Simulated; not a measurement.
# Relaxing random alloy of the zinc-blende GaAs-AlAs line, x = 0.625 (64 atoms), part 3 of 3

Wanted: the relaxed structure of random alloy of the zinc-blende GaAs-AlAs line, x = 0.625 (64 atoms) and its electronic structure.

Kohn-Sham DFT, PBE, PAW (set soft_2), plane waves.

The cell: 12 Ga, 32 As and 20 Al. The host structure and its lattice constant were typed by rule, without a check against the phase diagram. Only the Γ point is sampled in the main run, in a cell whose shortest periodic width is 11 Å.

So far. Step 6 (K-mesh 2×2×2): Forces differ from those of the single point at the relaxed geometry by 3.3 meV/Å r.m.s.; the energy by -72 meV/atom, the pressure by -0.18 GPa and the gap by +0.013 eV. It took 9.2 min and 8 cycles; the reference's time can't be set against it, since the two runs asked for unlike analyses. Step 7 (Functional HSE06): Forces differ from those of the single point at the relaxed geometry by 15 meV/Å r.m.s.; the pressure by -1.9 GPa and the gap by +0.89 eV.

### 8. Functional r2SCAN (500 eV)

The meta-GGA r2SCAN uses the kinetic energy density as well as the density and its gradient. Besides, the cutoff goes from 420 to 500 eV.

This step: Kohn-Sham DFT, r2SCAN, PAW (set soft_2), plane waves.

input.yaml

```yaml
crystal:
  lattice:
    - [11.48023, -0.00028, 0.00038]
    - [-0.00028, 11.4787, -0.00066]
    - [0.00038, -0.00066, 11.47826]
  atoms:
    [... the 64 atom lines of step 5 ...]
kpoints:
  mp_grid: { grid: [1, 1, 1] }
hamiltonian:
  xc: r2scan
scf:
  occupations: { method: fermi_dirac, width: 0.025 }
output:
  forces: true
  stress: true
  populations: true
  dos:
    method: { smearing: { sigma: 0.08 } }
    de: 0.05
    projected: { site_lists: { Al: [Al], As: [As], Ga: [Ga] } }
  eigenvalues: true
```

Command:

```
> dft run input.yaml --threads 4 --pin off --max-ram 8192MiB --backend cpu --events-out ev --progress --plain --runs-dir out
```

Numbers of over 12 decimals in the logs are rounded to 6 here.

Log:

```text
[...]
Crystal: 64 atoms, lattice volume = 1512.583 Å³
Basis set: ecut = 500 eV, 38469 PW (Γ), exchange–correlation on 360×360×360 points (64 copies of the dense FFT grid, shifted against one another)
Bands: 418, of which v1, the nominal top of the filled ones, is band 348 counted from 1 (347 counted from 0)
Symmetry: 1 space group operations
[...]
k-points: 1
[...]
SCF iter   1: F=—  HF=-211988.742840 eV  |F-HF|=—  |Δ(HF+E_count)|=         —  Δρ=6.62e-3  dr2=6.20e-1  dr2_τ=2.25e-1  ethr=1.77e-3  ⟨swp⟩=6.0  Hψ=1556  notcnv=0  defer=21
[...]
SCF iter   8: F=—  HF=-211989.233304 eV  |F-HF|=—  |Δ(HF+E_count)|=   1.38e-6  Δρ=2.67e-6  dr2=3.43e-7  dr2_τ=2.45e-9  ethr=3.80e-10  ⟨swp⟩=2.0  Hψ=678  notcnv=0  defer=62
SCF iter   9: F=-211989.233304 eV  HF=-211989.233304 eV  |F-HF|=1.68e-8  |Δ(HF+E_count)|=   3.18e-8  Δρ=1.40e-6  dr2=3.98e-8  dr2_τ=2.83e-10  ethr=1.44e-11  ⟨swp⟩=15.0  Hψ=2708  notcnv=0
SCF 1 converged in 9 iterations: F = -211989.233304 eV  dr2 = 3.98e-8
[...]
SCF converged after 9 iterations
Free energy (F): -211989.233304 eV
[...]
Internal energy: -211989.233304 eV  (E = F + TS)
E sigma→0 (E₀):  -211989.233304 eV
Fermi energy:    7.129113 eV
[...]
Σ components = -211989.233304   (vs F -211989.233304, Δ=0.00e0)
--- Forces (eV/Å), atoms counted from 1 ---
  atom   1  Ga    -0.00041537    -0.00854131    -0.00515899
  atom   2  As    -0.02904488    -0.02911085    -0.02649713
  atom   3  Al     0.00153039     0.00342330    -0.00171353
  atom   4  As    -0.00415273     0.00159571    -0.00121889
[...]
atom  64  As    -0.02513550     0.02916808     0.03048586
  max |Σ_I F_I| component: 1.52e-5 eV/Å
--- Stress (GPa, compression-positive) ---
       -2.191490       0.003908      -0.004064
        0.003908      -2.185685       0.006809
       -0.004064       0.006809      -2.180600
  P = ⅓ Tr σ = -2.1859 GPa (-21.859 kbar)
--- Band table (eV) ---
[...]
--- Löwdin populations: 64 sites ---
  site symbol       q [e]
     0     Ga     12.8683
     1     As     15.3361
     2     Al      2.5294
[...]
63     As     15.3364
  spilling = 0.002300 (of n_electrons = 696.000000)
```

Elapsed: 2.2 min, on 4 threads of Intel Xeon at 2.50GHz (Skylake/Cascade Lake), shared host; peak memory 4.5 GiB.

Geometry and reference: those of the single point at the relaxed geometry.

Forces differ from those of the single point at the relaxed geometry by 21 meV/Å r.m.s.; the pressure by -2.2 GPa and the gap by +0.50 eV. It took 2.2 min and 9 cycles; the reference's time can't be set against it, since the two runs asked for unlike analyses.

### 9. Functional PBEsol

PBEsol restores the gradient expansion of exchange for slowly varying densities and usually gives shorter bonds in solids than PBE.

This step: Kohn-Sham DFT, PBEsol, PAW (set soft_2), plane waves.

Changes to input.yaml since step 8:

```diff
@@ -10,3 +10,3 @@
 hamiltonian:
-  xc: r2scan
+  xc: pbesol
 scf:
```

Log:

```text
[...]
Crystal: 64 atoms, lattice volume = 1512.583 Å³
Basis set: ecut = 420 eV, 29423 PW (Γ), exchange–correlation on 160×160×160 points (8 copies of the dense FFT grid, shifted against one another)
Bands: 418, of which v1, the nominal top of the filled ones, is band 348 counted from 1 (347 counted from 0)
Symmetry: 1 space group operations
[...]
k-points: 1
[...]
SCF iter   1: F=—  HF=-209445.682739 eV  |F-HF|=—  |Δ(HF+E_count)|=         —  Δρ=1.39e-3  dr2=6.09e-2  ethr=1.77e-3  ⟨swp⟩=6.0  Hψ=1557  notcnv=0  defer=16
[...]
SCF iter   7: F=—  HF=-209445.639040 eV  |F-HF|=—  |Δ(HF+E_count)|=   4.58e-6  Δρ=3.68e-6  dr2=3.43e-7  ethr=2.97e-10  ⟨swp⟩=2.0  Hψ=699  notcnv=0  defer=57
SCF iter   8: F=-209445.639040 eV  HF=-209445.639040 eV  |F-HF|=2.68e-8  |Δ(HF+E_count)|=   2.76e-7  Δρ=1.17e-6  dr2=1.79e-8  ethr=1.44e-11  ⟨swp⟩=14.0  Hψ=2524  notcnv=0
SCF 1 converged in 8 iterations: F = -209445.639040 eV  dr2 = 1.79e-8
[...]
SCF converged after 8 iterations
Free energy (F): -209445.639040 eV
[...]
Internal energy: -209445.639040 eV  (E = F + TS)
E sigma→0 (E₀):  -209445.639040 eV
Entropy (-TS):   -0.000000 eV (-0.000 meV/atom)
Fermi energy:    6.966994 eV
[...]
Σ components = -209445.639040   (vs F -209445.639040, Δ=0.00e0)
--- Forces (eV/Å), atoms counted from 1 ---
  atom   1  Ga    -0.00063649    -0.00507489    -0.00215413
  atom   2  As    -0.04421722    -0.04209373    -0.04059360
  atom   3  Al     0.00299316     0.00157716     0.00017424
  atom   4  As    -0.00007051    -0.00136768     0.00201314
[...]
atom  64  As    -0.04224630     0.04014266     0.04165568
  max |Σ_I F_I| component: 5.37e-6 eV/Å
--- Stress (GPa, compression-positive) ---
       -2.246024       0.003678      -0.004429
        0.003678      -2.240870       0.006388
       -0.004429       0.006388      -2.236303
  P = ⅓ Tr σ = -2.2411 GPa (-22.411 kbar)
--- Band table (eV) ---
[...]
--- Löwdin populations: 64 sites ---
  site symbol       q [e]
     0     Ga     12.9222
     1     As     15.2807
     2     Al      2.5928
[...]
63     As     15.2815
  spilling = 0.002050 (of n_electrons = 696.000000)
```

Elapsed: 49 s, on 4 threads; peak memory 2.1 GiB; 2.7 min of CPU time.

Geometry and reference: those of the single point at the relaxed geometry.

Forces differ from those of the single point at the relaxed geometry by 29 meV/Å r.m.s.; the pressure by -2.3 GPa and the gap by -0.080 eV.

### 10. What each setting buys

Each row is set against the single point at the relaxed geometry (Kohn-Sham DFT, PBE, PAW (set soft_2), plane waves; r.m.s. force component 0.00243 eV/Å). Energies are set beside the reference only for runs with its functional, potentials and electron count. Times are for 4 threads of Intel Xeon at 2.50GHz (Skylake/Cascade Lake), shared host. The reference's time includes grids, which some other runs skip.

```csv
run,"Δ force, r.m.s. (meV/Å)",Δ energy (meV/atom),Δ pressure (GPa),Δ gap (eV),cycles,time,host memory (GiB)
reference,-,-,-,-,8,92 s,2.1
k-mesh 2×2×2,3.26,-71.9,-0.180,0.0132,8,9.2 min,5.7
functional HSE06,15.2,-,-1.87,0.886,25,19 min,4.7
functional r2SCAN (500 eV),20.8,-,-2.20,0.495,9,2.2 min,4.5
functional PBEsol,29.1,-,-2.25,-0.0803,8,49 s,2.1
```

### 11. Results

```
energy change in the relaxation                  : -5.294 meV/atom
r.m.s. displacement                              : 0.033 Å
largest displacement                             : 0.07 Å
free energy per atom                             : -3305.7152 eV/atom
density                                          : 4.143 g/cm³
pressure                                         : 0.01037 GPa
r.m.s. force component                           : 0.00243 eV/Å
gap (highest filled to lowest empty level) : 1.023 eV
wall time of the 7 DFT runs                      : 38 min
```

In words: Relaxation lowers the energy by 5.29 meV/atom and moves atoms by 0.033 Å r.m.s.; the r.m.s. force component goes from 0.22 to 0.0024 eV/Å. Displacements are taken in the final cell, so they leave out its strain. By the final cutoffs no bond was broken or made. The cell grew by 0.1 % in volume. First to last step the energy falls by 0.339 eV, across changes of basis; the largest move, 0.07 Å, is that of As42. The As-Ga bonds change most in mean length: from 2.482 Å (spread 0.026) to 2.490 Å (spread 0.002). Counting bonds as in the table, all Al atoms have 4, all As atoms have 4 and all Ga atoms have 4 bonded neighbours. Filled and empty levels are parted by 1.02 eV (at Γ alone); a semilocal functional tends to put such gaps too low.

Among the changes of functional, dispersion, potentials or spin set against this reference, functional PBEsol moves the forces most, by 29 meV/Å r.m.s. The gap changes by +0.89 eV with HSE06.

[Logs are printed without paths, hosts, clocks, repeated set-up lines and the standing remarks that a program may print on its own settings, such as how far it seeks lower states.]

[Hosts, paths, dates, database ids (printed as entryN), source tags and the programs' standing remarks are cut or masked in the printed files.]
